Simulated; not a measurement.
# Random alloy of the zinc-blende InAs-InSb line, x = 0.875 (64 atoms): relaxation and levels of theory

Which bonds does the relaxation leave, and how do forces and pressure change with functional?

Calculated with an electronic-structure code: Kohn-Sham DFT, PBE, PAW (set soft_2), plane waves; cutoff 420 eV, k-mesh 2×2×2, fermi-dirac smearing of 0.1 eV.

**The cell**

The cell holds 64 atoms: 32 In, 28 Sb and 4 As. Cell: a = 13.150 Å, b = 13.150 Å, c = 13.150 Å, α = 90.0°, β = 90.0°, γ = 90.0°. It derives from InAs (zinc-blende InAs-InSb) and InSb, repeated 2×2×2. Zinc-blende InAs-InSb: 64 atoms, 28 of 32 As sites given to Sb at random, cell and internal coordinates interpolated linearly between the end members (Vegard's rule); not relaxed, displaced by a Gaussian of 0.02 Å. Lattice constants are starting values near those of PBE.

Cell and atoms were relaxed with PBE. The walk converged after 3 steps by the program's count, with a largest force component of 0.0282 eV/Å; it began at an r.m.s. force component of 0.25 eV/Å. The edges went from 13.150, 13.150, 13.150 to 13.162, 13.168, 13.163 Å, and the volume from 35.530 to 35.648 Å³ an atom (+0.3 %).

The input of the reference single point:

```yaml
crystal:
  lattice:
    - [13.16166, 0.00285, -0.00175]
    - [0.00285, 13.16845, 0.00102]
    - [-0.00175, 0.00102, 13.16332]
  atoms:
    - { symbol: In, position: [0.99976, 0.00124, 0.00072] }
    - { symbol: Sb, position: [0.12728, 0.12685, 0.1283] }
    - { symbol: In, position: [0.00579, 0.25583, 0.25667] }
    - { symbol: As, position: [0.12744, 0.37244, 0.37514] }
    [... 58 atom lines left out ...]
    - { symbol: In, position: [0.75048, 0.75176, 0.49875] }
    - { symbol: Sb, position: [0.87317, 0.87784, 0.6252] }
kpoints:
  mp_grid: { grid: [2, 2, 2] }
hamiltonian:
  xc: pbe
scf:
  occupations: { method: fermi_dirac, width: 0.1 }
output:
  forces: true
  stress: true
  populations: true
  dos:
    method: { smearing: { sigma: 0.08 } }
    de: 0.05
    projected: { site_lists: { As: [As], In: [In], Sb: [Sb] } }
  eigenvalues: true
  write_density: true
  write_potential: true
  volumetric_format: npy
```

**Bonds after relaxation**

Bonds by pair of elements; cutoffs follow the first minimum of g(r), held within bounds set by covalent radii, and pairs that aren't listed don't count as bonded:

```tsv
pair A-B	cutoff (Å)	bonds	mean length (Å)	spread (Å)	shortest (Å)	B about A	A about B
In-Sb	3.29	112	2.87	0.011	2.85	3.5	4
In-As	3.12	16	2.73	0.012	2.71	0.5	4
```

How many atoms have how many bonded neighbours:

```tsv
element	mean	4
As	4	4
In	4	32
Sb	4	28
```

**Levels of theory**

Single points at the relaxed geometry:

| functional | k-mesh | pressure (GPa) | r.m.s. force component (eV/Å) | SCF cycles | time |
| --- | --- | --- | --- | --- | --- |
| PBE | 2×2×2 | -0.02 | 0.008 | 9 | 10 s |
| r2SCAN | 2×2×2 | -1.50 | 0.008 | 10 | 18 s |
| PBEsol | 2×2×2 | -2.06 | 0.007 | 9 | 12 s |

Cutoffs: 420 eV for PBE and PBEsol; 500 eV for r2SCAN.

**Findings**

Every run has partly filled levels at the Fermi energy. Against the reference the pressure changes with r2SCAN by -1.5 GPa and PBEsol by -2.0 GPa; a negative change means a smaller volume than PBE would take.

Limits: All single points share the geometry relaxed with PBE. One random arrangement of the atoms on their sites. Spin–orbit coupling is left out, which matters for the levels of the heavy elements.

Wall times in the study that this comes from, which may hold more runs than are used here (In8Sb7As, 64 atoms, k-mesh 2×2×2), all on 1 × NVIDIA H100 80GB HBM3 with 6 threads of AMD EPYC 7R13 (Zen 3), shared host:

| run | level | cutoff | wall time |
| --- | --- | --- | --- |
| SCF | PBE | 420 eV | 6.5 s |
| cell relaxation | PBE | 420 eV | 17 s |
| SCF and DOS | PBE | 420 eV | 10 s |
| SCF and DOS | r2SCAN | 500 eV | 18 s |
| SCF and DOS | PBEsol | 420 eV | 12 s |

[Logs are printed without paths, hosts, clocks, repeated set-up lines and the standing remarks that a program may print on its own settings, such as how far it seeks lower states.]

[Hosts, paths, dates, database ids (printed as entryN), source tags and the programs' standing remarks are cut or masked in the printed files.]
